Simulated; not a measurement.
# V(100) + 1 layer Au(100) / 4.0 Å vacuum / V(100): current against voltage

Aim: the current through V(100) + 1 layer Au(100) / 4.0 Å vacuum / V(100) against voltage, with the density solved under bias.

Method: plane-wave DFT, PBE, PAW files; density and current solved under bias between two reservoirs (Landauer), atoms on ideal sites.

**1. The starting structure**

The cell holds 33 atoms: 32 V and 1 Au. Its edges and angles: a = 3.026 Å, b = 3.026 Å, c = 65.072 Å, α = 90.0°, β = 90.0°, γ = 90.0°. It derives from V and Au. Regions: left lead, 17 atoms (16 V and 1 Au); right lead, 16 atoms (16 V). Vacuum lies along c.

**2. Current against voltage**

The density is solved on a 6×6 mesh with one point along the slab's normal, since vacuum closes the cell; the transmission takes a finer 14×14 mesh, because tunnelling weighs small parts of the zone. The current is taken at 300 K, and the energy step of 0.036 eV resolves that Fermi function; the density is filled with the wider smearing of 0.1 eV, which the coarser mesh needs. The outer part of each lead acts as a reservoir. Both signs of the bias are run because the two electrodes differ.

Contents of input.yaml:

```yaml
crystal:
  lattice:
    - [3.026, 0.0, 0.0]
    - [0.0, 3.026, 0.0]
    - [0.0, 0.0, 65.0724631426]
  atoms:
    - { symbol: V, position: [0.0, 0.0, 0.1075723841] }
    - { symbol: V, position: [0.5, 0.5, 0.1308233866] }
    - { symbol: V, position: [0.0, 0.0, 0.154074389] }
    - { symbol: V, position: [0.5, 0.5, 0.1773253915] }
    - { symbol: V, position: [0.0, 0.0, 0.2005763939] }
    - { symbol: V, position: [0.5, 0.5, 0.2238273964] }
    - { symbol: V, position: [0.0, 0.0, 0.2470783988] }
    - { symbol: V, position: [0.5, 0.5, 0.2703294013] }
    - { symbol: V, position: [0.0, 0.0, 0.2935804037] }
    - { symbol: V, position: [0.5, 0.5, 0.3168314062] }
    - { symbol: V, position: [0.0, 0.0, 0.3400824086] }
    - { symbol: V, position: [0.5, 0.5, 0.3633334111] }
    - { symbol: V, position: [0.0, 0.0, 0.3865844135] }
    - { symbol: V, position: [0.5, 0.5, 0.409835416] }
    - { symbol: V, position: [0.0, 0.0, 0.4330864184] }
    - { symbol: V, position: [0.5, 0.5, 0.4563374209] }
    - { symbol: Au, position: [0.0, 0.0, 0.4821926454] }
    - { symbol: V, position: [0.0, 0.0, 0.5436625791] }
    - { symbol: V, position: [0.5, 0.5, 0.5669135816] }
    - { symbol: V, position: [0.0, 0.0, 0.590164584] }
    - { symbol: V, position: [0.5, 0.5, 0.6134155865] }
    - { symbol: V, position: [0.0, 0.0, 0.6366665889] }
    - { symbol: V, position: [0.5, 0.5, 0.6599175914] }
    - { symbol: V, position: [0.0, 0.0, 0.6831685938] }
    - { symbol: V, position: [0.5, 0.5, 0.7064195963] }
    - { symbol: V, position: [0.0, 0.0, 0.7296705987] }
    - { symbol: V, position: [0.5, 0.5, 0.7529216012] }
    - { symbol: V, position: [0.0, 0.0, 0.7761726036] }
    - { symbol: V, position: [0.5, 0.5, 0.7994236061] }
    - { symbol: V, position: [0.0, 0.0, 0.8226746085] }
    - { symbol: V, position: [0.5, 0.5, 0.845925611] }
    - { symbol: V, position: [0.0, 0.0, 0.8691766134] }
    - { symbol: V, position: [0.5, 0.5, 0.8924276159] }
kpoints:
  mp_grid: { grid: [6, 6, 1] }
hamiltonian:
  xc: pbe
scf:
  occupations: { method: fermi_dirac, width: 0.1 }
  max_iter: 80
output:
  current_voltage:
    leads: [[7, 9], [24, 26]]
    bias: [0.5, -0.5, 1.0, -1.0]
    kmesh: [14, 14]
    de: 0.036
    electrode_ends: [16, 17]
  write_potential: true
  write_density: true
  volumetric_format: npy
  elf: true
```

Run with:

```console
$ dft run input.yaml --threads 4 --pin off --max-ram 15360MiB --backend cpu --events-out ev --progress --plain --runs-dir out
```

Numbers of over 12 decimals in the logs are rounded to 6 here.

Log:

```text
Engine: dft, aarch64-unknown-linux-gnu
Pseudopotentials: kind: paw
Pseudopotential: V, paw, valence charge 13, recommended cutoff 420 eV (normal), V.paw
Pseudopotential: Au, paw, valence charge 19, recommended cutoff 420 eV (normal), Au.paw
Functional definition: PBE
  parameter kappa = 0.804
  parameter beta = 0.066725
  exchange = pbe_x(kappa = kappa, mu = beta*pi^2/3)
  correlation = pbe_c(beta = beta)
Crystal: 33 atoms, lattice volume = 595.847 Å³
Basis set: ecut = 420 eV, 11473 PW (Γ)
Bands: 261, of which v1, the nominal top of the filled ones, is band 218 counted from 1 (217 counted from 0)
Symmetry: 8 space group operations
Space group: P4mm (ITA 99), of the structure as read, at distance tolerance 8.4e-5 Å
k-points: 10 of 36
Non-local potential: V, projectors of the file, l = 0: 3, l = 1: 2, l = 2: 3, l = 3: 1
Non-local potential: Au, projectors of the file, l = 0: 3, l = 1: 2, l = 2: 2, l = 3: 1
PAW form: soft (Blöchl's): semilocal exchange-correlation on the pseudo side does not see the compensation charge
PAW one-centre angular grid: V, 590 points (default); XC on 64 Gauss nodes
PAW one-centre angular grid: Au, 590 points (default); XC on 64 Gauss nodes
Initial density: superposition of atomic densities (neutral atoms: chi_scale 0, normalization atom), corrected by the library's trained network
Initial wavefunctions: pseudopotential atomic-orbital guess
Functional: x = pbe(κ = 0.804, μ = 0.219515), c = pbe(β = 0.066725)
SCF iter   1: F=—  HF=-106345.408165 eV  |F-HF|=—  |Δ(HF+E_count)|=         —  Δρ=5.46e-2  dr2=2.31e3  ethr=1.77e-3  ⟨swp⟩=8.2  Hψ=10910  notcnv=0
preconditioner: auto → LDOS  [metal: Δε(μ)=0.009 eV  Ē_g=2.984 eV  σ=0.100 eV  W_gap=0.02  n_scr=184 (ndim 8)  ℏωp=19.9 eV  f_vac=0.189  D(μ)=47.87/eV (n_scr^D=550)  β→1.0]
SCF iter   2: F=—  HF=-106343.065112 eV  |F-HF|=—  |Δ(HF+E_count)|=    2.34e0  Δρ=3.20e-2  dr2=7.99e2  ethr=1.77e-3  ⟨swp⟩=4.3  Hψ=3862  notcnv=0  defer=1
SCF iter   3: F=—  HF=-106342.389220 eV  |F-HF|=—  |Δ(HF+E_count)|=   6.76e-1  Δρ=5.75e-3  dr2=2.18e0  ethr=1.77e-3  ⟨swp⟩=2.7  Hψ=4094  notcnv=0
SCF iter   4: F=—  HF=-106342.368074 eV  |F-HF|=—  |Δ(HF+E_count)|=   2.11e-2  Δρ=2.19e-3  dr2=7.94e-2  ethr=5.01e-4  ⟨swp⟩=2.1  Hψ=3830  notcnv=0
SCF iter   5: F=—  HF=-106342.363068 eV  |F-HF|=—  |Δ(HF+E_count)|=   5.01e-3  Δρ=8.34e-4  dr2=6.64e-2  ethr=1.83e-5  ⟨swp⟩=2.7  Hψ=4845  notcnv=0
SCF iter   6: F=—  HF=-106342.363000 eV  |F-HF|=—  |Δ(HF+E_count)|=   6.80e-5  Δρ=1.93e-4  dr2=4.74e-3  ethr=1.53e-5  ⟨swp⟩=1.6  Hψ=2666  notcnv=0
SCF iter   7: F=—  HF=-106342.362972 eV  |F-HF|=—  |Δ(HF+E_count)|=   2.76e-5  Δρ=7.24e-5  dr2=1.29e-3  ethr=1.09e-6  ⟨swp⟩=2.1  Hψ=3346  notcnv=0
SCF iter   8: F=—  HF=-106342.362949 eV  |F-HF|=—  |Δ(HF+E_count)|=   2.34e-5  Δρ=2.18e-5  dr2=3.97e-5  ethr=2.96e-7  ⟨swp⟩=2.0  Hψ=3361  notcnv=0
SCF iter   9: F=—  HF=-106342.363289 eV  |F-HF|=—  |Δ(HF+E_count)|=   3.41e-4  Δρ=1.43e-5  dr2=2.65e-5  ethr=9.12e-9  ⟨swp⟩=2.3  Hψ=3380  notcnv=0
SCF iter  10: F=—  HF=-106342.363289 eV  |F-HF|=—  |Δ(HF+E_count)|=   9.38e-8  Δρ=4.61e-6  dr2=2.57e-6  ethr=6.09e-9  ⟨swp⟩=1.7  Hψ=2973  notcnv=0
SCF iter  11: F=—  HF=-106342.363289 eV  |F-HF|=—  |Δ(HF+E_count)|=   1.21e-8  Δρ=1.55e-6  dr2=1.02e-7  ethr=5.90e-10  ⟨swp⟩=2.2  Hψ=3085  notcnv=0
SCF iter  12: F=-106342.363289 eV  HF=-106342.363289 eV  |F-HF|=1.45e-8  |Δ(HF+E_count)|=   7.65e-9  Δρ=7.80e-7  dr2=1.65e-8  ethr=2.30e-11  ⟨swp⟩=9.3  Hψ=6975  notcnv=0
SCF 1 converged in 12 iterations: F = -106342.363289 eV  dr2 = 1.65e-8
  greatest PAW one-centre occupation: 1.000 electrons in one spin orbital (limit 2), on the Au atom at site 16 (counted from 0), in its partial waves of l = 0
bias +0 V, iteration  1: dr2 2.62e-1 eV, mean Fermi level 11.7570 eV
bias +0 V, iteration  2: dr2 2.61e-3 eV, mean Fermi level 11.7576 eV
bias +0 V, iteration  3: dr2 5.78e-4 eV, mean Fermi level 11.7566 eV
bias +0 V, iteration  4: dr2 5.02e-5 eV, mean Fermi level 11.7573 eV
bias +0 V, iteration  5: dr2 1.75e-5 eV, mean Fermi level 11.7574 eV
bias +0 V, iteration  6: dr2 4.42e-6 eV, mean Fermi level 11.7575 eV
bias +0 V, iteration  7: dr2 1.41e-7 eV, mean Fermi level 11.7575 eV
bias +0 V, iteration  8: dr2 8.81e-9 eV, mean Fermi level 11.7575 eV
bias +0.5 V, iteration  1: dr2 3.11e3 eV, mean Fermi level 11.7816 eV
bias +0.5 V, iteration  2: dr2 4.23e2 eV, mean Fermi level 11.7595 eV
bias +0.5 V, iteration  3: dr2 6.57e1 eV, mean Fermi level 11.7453 eV
bias +0.5 V, iteration  4: dr2 1.39e-1 eV, mean Fermi level 11.7490 eV
bias +0.5 V, iteration  5: dr2 2.85e-2 eV, mean Fermi level 11.7494 eV
bias +0.5 V, iteration  6: dr2 2.67e-3 eV, mean Fermi level 11.7491 eV
bias +0.5 V, iteration  7: dr2 2.17e-4 eV, mean Fermi level 11.7490 eV
bias +0.5 V, iteration  8: dr2 2.59e-5 eV, mean Fermi level 11.7488 eV
bias +0.5 V, iteration  9: dr2 1.00e-6 eV, mean Fermi level 11.7487 eV
bias +0.5 V, iteration 10: dr2 2.37e-7 eV, mean Fermi level 11.7487 eV
bias +0.5 V, iteration 11: dr2 7.62e-8 eV, mean Fermi level 11.7487 eV
bias -0.5 V, iteration  1: dr2 2.12e0 eV, mean Fermi level 11.7621 eV
bias -0.5 V, iteration  2: dr2 1.14e-1 eV, mean Fermi level 11.7626 eV
bias -0.5 V, iteration  3: dr2 3.55e-2 eV, mean Fermi level 11.7619 eV
bias -0.5 V, iteration  4: dr2 7.33e-4 eV, mean Fermi level 11.7621 eV
bias -0.5 V, iteration  5: dr2 1.57e-4 eV, mean Fermi level 11.7619 eV
bias -0.5 V, iteration  6: dr2 3.63e-5 eV, mean Fermi level 11.7619 eV
bias -0.5 V, iteration  7: dr2 1.42e-6 eV, mean Fermi level 11.7620 eV
bias -0.5 V, iteration  8: dr2 4.55e-7 eV, mean Fermi level 11.7619 eV
bias -0.5 V, iteration  9: dr2 6.58e-8 eV, mean Fermi level 11.7619 eV
bias +1 V, iteration  1: dr2 2.16e1 eV, mean Fermi level 11.7372 eV
bias +1 V, iteration  2: dr2 6.38e0 eV, mean Fermi level 11.7364 eV
bias +1 V, iteration  3: dr2 1.57e0 eV, mean Fermi level 11.7338 eV
bias +1 V, iteration  4: dr2 2.75e-1 eV, mean Fermi level 11.7348 eV
bias +1 V, iteration  5: dr2 1.28e-2 eV, mean Fermi level 11.7350 eV
bias +1 V, iteration  6: dr2 1.00e-2 eV, mean Fermi level 11.7345 eV
bias +1 V, iteration  7: dr2 7.56e-4 eV, mean Fermi level 11.7347 eV
bias +1 V, iteration  8: dr2 1.35e-4 eV, mean Fermi level 11.7348 eV
bias +1 V, iteration  9: dr2 7.39e-6 eV, mean Fermi level 11.7348 eV
bias +1 V, iteration 10: dr2 5.50e-6 eV, mean Fermi level 11.7348 eV
bias +1 V, iteration 11: dr2 4.54e-7 eV, mean Fermi level 11.7348 eV
bias +1 V, iteration 12: dr2 1.57e-7 eV, mean Fermi level 11.7348 eV
bias +1 V, iteration 13: dr2 2.71e-8 eV, mean Fermi level 11.7348 eV
bias -1 V, iteration  1: dr2 3.13e1 eV, mean Fermi level 11.7698 eV
bias -1 V, iteration  2: dr2 4.22e0 eV, mean Fermi level 11.7745 eV
bias -1 V, iteration  3: dr2 2.29e-1 eV, mean Fermi level 11.7725 eV
bias -1 V, iteration  4: dr2 1.46e-1 eV, mean Fermi level 11.7722 eV
bias -1 V, iteration  5: dr2 3.25e-2 eV, mean Fermi level 11.7714 eV
bias -1 V, iteration  6: dr2 9.21e-3 eV, mean Fermi level 11.7713 eV
bias -1 V, iteration  7: dr2 4.54e-4 eV, mean Fermi level 11.7717 eV
bias -1 V, iteration  8: dr2 7.68e-5 eV, mean Fermi level 11.7717 eV
bias -1 V, iteration  9: dr2 1.32e-5 eV, mean Fermi level 11.7716 eV
bias -1 V, iteration 10: dr2 7.30e-6 eV, mean Fermi level 11.7716 eV
bias -1 V, iteration 11: dr2 4.69e-7 eV, mean Fermi level 11.7716 eV
bias -1 V, iteration 12: dr2 1.61e-7 eV, mean Fermi level 11.7716 eV
bias -1 V, iteration 13: dr2 3.60e-8 eV, mean Fermi level 11.7716 eV
transmission: 117 of 1116 steps passed
transmission: 225 of 1116 steps passed
[...]
transmission: 1116 of 1116 steps passed
WARN: The output density's exchange-correlation potential varies sharply where the density is thin. Do not read a vacuum level from v_tot or v_xc, or from such a field of the output density. On a cell that repeats whose density bears no net charge and no dipole along the vacuum's axis use v_es (v_loc + v_h of the components); under efield.dipole_correction with no amplitude use v_es + v_field, which holds any externa [...]
SCF converged after 12 iterations
Free energy (F): -106342.363289 eV
Harris-Foulkes:  -106342.363289 eV  (|F-HF|=1.45e-8)
Internal energy: -106340.517128 eV  (E = F + TS)
E sigma→0 (E₀):  -106341.440209 eV
Entropy (-TS):   -1.846161 eV (-55.944 meV/atom)
Fermi energy:    11.753541 eV
--- Per-component energies (eV) ---
  E_band       = -7025.239633
  E_kinetic    = 11327.263348
  E_local      = -682406.155400  (includes V_loc(G=0)·N_el)
  E_nonlocal   = -1383.881013
  E_hartree    = 338832.266790
  E_xc         = -4386.445346
  E_vxc        = -5545.397079  (∫ρ·V_xc dr)
  E_paw        = -45308.779742  (= ΣΔE_a)
  E_vpaw       = -6681.539468  (= ΣTr[D̂ρ^β])
  E_aug_tail   = 0.009750  (compensation charges beyond the density's cutoff)
  E_ewald      = 276985.204484
  E_smearing   = -1.846161  (= −TS)
  E_closure    = 0.000000  (closes the sum)
  Σ components = -106342.363289   (vs F -106342.363289, Δ=0.00e0)
--- Band table (eV; the first three rows and the last of 10) ---
  k-point 0: bands = [... 214 lower, 12.1692, 12.1692, 12.1717, 12.1717, 12.1967, 12.1975, 12.2467, 12.2692, ... 39 higher]
  k-point 1: bands = [... 214 lower, 11.9403, 12.0187, 12.0293, 12.0684, 12.0714, 12.0810, 12.0980, 12.1049, ... 39 higher]
  k-point 2: bands = [... 214 lower, 11.8405, 11.9327, 11.9563, 11.9747, 11.9767, 11.9804, 11.9899, 11.9914, ... 39 higher]
  k-point 9: bands = [... 214 lower, 11.6365, 11.6512, 11.6512, 12.0524, 12.0524, 12.0783, 12.0783, 12.5019, ... 39 higher]
--- Current–voltage curve ---
  leads      : [7, 9] from 7.00 to 29.70 and [24, 26] from 35.38 to 58.07 Å, reservoirs outside 21.44 and 43.63
  electrodes : end at 31.38 and 35.38 Å
  density    : 520 bands, filled at a thermal energy of 1.000e-1 eV; current at 300 K
  bias (V)   current (A)   every other point   every other energy   edges, levels   drop (V)   electrons moved   misfit (meV)   iterations
        +0      0.0000e0            0.0000e0             0.0000e0        0.0000e0     +0.000            0.00e0           38.1   8
      +0.5     7.6700e-6           6.2288e-6            7.6720e-6       6.0195e-8     +0.471           5.80e-3           41.0   11
      -0.5    -7.7388e-6          -5.6421e-6           -7.8176e-6       3.7453e-7     -0.467          -4.24e-3           39.7   9
        +1     9.8693e-6           8.4120e-6            9.8648e-6       3.1819e-7     +0.949           6.03e-3           40.7   13
        -1    -1.0125e-5          -6.8338e-6           -1.0122e-5       2.9564e-7     -0.953          -1.58e-2           41.6   13
  At 0 V the conductance is 2.4199e-5 S, 2.6427e14 S/m².
```

The job ended after 32 min (4 threads of Arm Neoverse V2, shared host; peak memory 7.2 GiB; 2.1 h of CPU time).

This run has no spin polarisation, although V can carry a moment.

Numbers from this step:

* free energy: -106342.3633 eV
* energy at zero smearing: -106341.4402 eV
* Fermi energy: 11.75 eV
* conductance at 0 V: 2.64e14 S/m²
* conductance at 0 V per cell: 0.3123 G₀
* current at 0.5 V: 7.67e-6 A
* voltage drop at 0.5 V: 0.4714 V
* current at -0.5 V: -7.74e-6 A
* voltage drop at -0.5 V: -0.4671 V
* current at 1 V: 9.87e-6 A
* voltage drop at 1 V: 0.9492 V
* current at -1 V: -1.01e-5 A
* voltage drop at -1 V: -0.9525 V
* cell area: 9.157 Å²
* I/V at the lowest positive bias, per cell: 0.1980 G₀

Cell area 9.157 Å². The current through one cell, I by bias:

```
bias (V)  current through one cell, I (μA)
  -1.000                             -10.1
  -0.500                             -7.74
   0.000                                 0
   0.500                              7.67
   1.000                              9.87
```

Curves for up to five of the biases; the window between the two Fermi levels is ±V/2. Transmission per spin, zone mean against energy, zero at the mean Fermi level; read off at these points:

```csv
energy (eV),0 V,0.5 V,-0.5 V,1 V,-1 V
-0.792,-,-,-,0.105,0.0444
-0.720,-,-,-,0.142,0.0679
-0.648,-,-,-,0.163,0.115
-0.540,-,0.167,0.149,0.172,0.170
-0.468,-,0.209,0.257,0.140,0.195
-0.396,-,0.177,0.314,0.133,0.153
-0.324,-,0.138,0.236,0.110,0.129
-0.252,0.270,0.124,0.189,0.123,0.148
-0.216,0.317,0.167,0.185,0.120,0.150
-0.144,0.289,0.148,0.217,0.173,0.163
-0.072,0.292,0.165,0.173,0.0925,0.0761
0.000,0.319,0.235,0.197,0.116,0.0998
0.072,0.320,0.236,0.213,0.115,0.0757
0.144,0.278,0.243,0.203,0.119,0.0967
0.252,0.309,0.185,0.228,0.149,0.144
0.324,-,0.180,0.209,0.125,0.138
0.396,-,0.135,0.228,0.135,0.130
0.468,-,0.127,0.233,0.127,0.123
0.540,-,0.122,0.195,0.107,0.125
0.648,-,-,-,0.121,0.187
0.720,-,-,-,0.113,0.123
0.792,-,-,-,0.115,0.0847
```

The open channels of the leads at 0 V, zone mean by energy, zero at the Fermi level:

| energy (eV) | channels left | channels right |
| --- | --- | --- |
| -0.288 | 2.69 | 2.65 |
| -0.252 | 2.83 | 2.83 |
| -0.216 | 2.93 | 2.93 |
| -0.180 | 2.81 | 2.81 |
| -0.144 | 2.81 | 2.81 |
| -0.108 | 2.73 | 2.73 |
| -0.072 | 2.65 | 2.65 |
| -0.036 | 2.55 | 2.55 |
| 0.000 | 2.42 | 2.42 |
| 0.036 | 2.34 | 2.34 |
| 0.072 | 2.30 | 2.30 |
| 0.108 | 2.28 | 2.28 |
| 0.144 | 2.12 | 2.12 |
| 0.180 | 2.08 | 2.08 |
| 0.216 | 1.91 | 1.91 |
| 0.252 | 1.83 | 1.83 |
| 0.288 | 1.69 | 1.69 |

Table of Hartree potential energy less that at 0 V, planar mean by z:

| z (Å) | 0.5 V (eV) | -0.5 V (eV) | 1 V (eV) | -1 V (eV) |
| --- | --- | --- | --- | --- |
| 0.0 | -0.00961 | 0.00345 | -0.022 | 0.0149 |
| 2.5 | 0.122 | -0.128 | 0.241 | -0.248 |
| 5.0 | 0.236 | -0.242 | 0.468 | -0.477 |
| 7.5 | 0.241 | -0.245 | 0.477 | -0.486 |
| 10.0 | 0.241 | -0.246 | 0.477 | -0.486 |
| 12.5 | 0.240 | -0.244 | 0.476 | -0.484 |
| 15.0 | 0.239 | -0.244 | 0.474 | -0.484 |
| 17.5 | 0.232 | -0.237 | 0.457 | -0.480 |
| 20.0 | 0.230 | -0.233 | 0.450 | -0.476 |
| 22.5 | 0.227 | -0.231 | 0.448 | -0.467 |
| 25.0 | 0.224 | -0.228 | 0.441 | -0.463 |
| 27.5 | 0.206 | -0.202 | 0.411 | -0.432 |
| 30.0 | 0.182 | -0.124 | 0.367 | -0.317 |
| 32.5 | 0.144 | -0.0885 | 0.301 | -0.267 |
| 35.0 | -0.136 | 0.185 | -0.133 | 0.388 |
| 37.5 | -0.214 | 0.201 | -0.420 | 0.432 |
| 40.0 | -0.245 | 0.233 | -0.514 | 0.471 |
| 42.5 | -0.244 | 0.236 | -0.501 | 0.484 |
| 45.0 | -0.247 | 0.241 | -0.511 | 0.491 |
| 47.5 | -0.249 | 0.245 | -0.511 | 0.496 |
| 50.0 | -0.255 | 0.251 | -0.519 | 0.509 |
| 52.5 | -0.258 | 0.254 | -0.521 | 0.513 |
| 55.0 | -0.259 | 0.254 | -0.523 | 0.514 |
| 57.5 | -0.259 | 0.254 | -0.522 | 0.514 |
| 60.0 | -0.257 | 0.252 | -0.518 | 0.509 |
| 62.5 | -0.145 | 0.139 | -0.292 | 0.285 |

The biased cycles converged, and the potential of a lead differs from one period to the next by at most 42 meV, within some hundredths of an eV as wanted.

By hand: at 1 V the transmission averages 0.127 per spin between −V/2 and V/2, so I ≈ G0 T V = 7.748×10⁻⁵ S × 0.127 × 1 V = 9.8e-6 A, against 9.9e-6 A from the program's sum.

**3. Slope of the curve**

This step: plane-wave DFT, PBE, PAW files; density and current solved under bias between two reservoirs (Landauer), differences of the sweep.

Table of dI/dV by differences by bias:

| bias (V) | dI/dV by differences (G0 a cell) |
| --- | --- |
| -0.750 | 0.0616 |
| -0.250 | 0.200 |
| 0.250 | 0.198 |
| 0.750 | 0.0568 |

Rectification, by row:

```
|V| (V)  I(+V) / |I(-V)|
    0.5           0.9911
      1           0.9747
```

**4. Results**

```
conductance at 0 V        : 2.6e14 S/m²
current density at -1 V   : -1.11e14 A/m²
current density at -0.5 V : -8.45e13 A/m²
current density at 0.5 V  : 8.38e13 A/m²
current density at 1 V    : 1.08e14 A/m²
voltage drop at 1 V       : 0.949 V
```

What this shows: The junction passes 1.1e14 A/m² at 1 V and has a conductance of 2.6e14 S/m² at 0 V. With 0.31 G0 per surface cell the junction lies between tunnelling and contact. 94.9 % of the bias falls between the cuts in the two leads at 1 V, the rest at the reservoirs. From 0.5 to 1 V in size, I/V changes by a factor of 0.64 on the positive branch (sublinear) and 0.65 on the negative one (sublinear). The conductance at 0 V is 1.6 times I/V at 0.5 V: the 0 V transmission averaged over ±0.25 eV is 0.30; the step from there to 0.20 is the change of the transmission under bias. On every other k-point the current differs by up to 33 % (at -1 V), so the mesh isn't converged. Spin-orbit coupling is left out, which matters for Au. Au(100) is stretched by 4.9 % in plane to fit V(100).

[Logs are printed without paths, hosts, clocks, repeated set-up lines and the standing remarks that a program may print on its own settings, such as how far it seeks lower states.]

[Hosts, paths, dates, database ids (printed as entryN), source tags and the programs' standing remarks are cut or masked in the printed files.]
